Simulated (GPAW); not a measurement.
Records of electronic-structure calculations.

```
! title: CO/Pd(111): work function by functional and basis
! method: GPAW, PAW setups; slab in vacuum (and 2 further levels or steps)
! program: GPAW 26.7.0
! settings of one run: mode pw, cutoff 500 eV, PBE, k mesh (13, 13), fermi-dirac smearing, smearing width 0.1 eV, nbands 160, dipole on, probe 4.8 Å
! cost: 10 runs, 1.7 h in all on 1 thread of Arm Neoverse V2, shared host (the runs of this entry)
! notes: The in-plane lattice was kept as typed, which isn’t the functional’s own and leaves some strain; spin-orbit coupling and temperature are left out.
! work function, upper and lower face: 6.577 and 5.240 eV
! dipole along the normal: -0.0488 e Å
CELL_PARAMETERS angstrom
2.75065 0.00000 0.00000
1.37532 2.38213 0.00000
0.00000 0.00000 23.34698
ATOMIC_POSITIONS crystal
Pd 0.00000 0.00000 0.29982
Pd 0.33333 0.33333 0.39602
Pd 0.66667 0.66667 0.49477
Pd 0.00000 0.00000 0.59735
C 0.33333 0.33333 0.65788
O 0.33333 0.33333 0.70788
```

[Logs are printed without paths, hosts, clocks, repeated set-up lines and the standing remarks that a program may print on its own settings, such as how far it seeks lower states.]

[Hosts, paths, dates, database ids (printed as entryN), source tags and the programs' standing remarks are cut or masked in the printed files.]
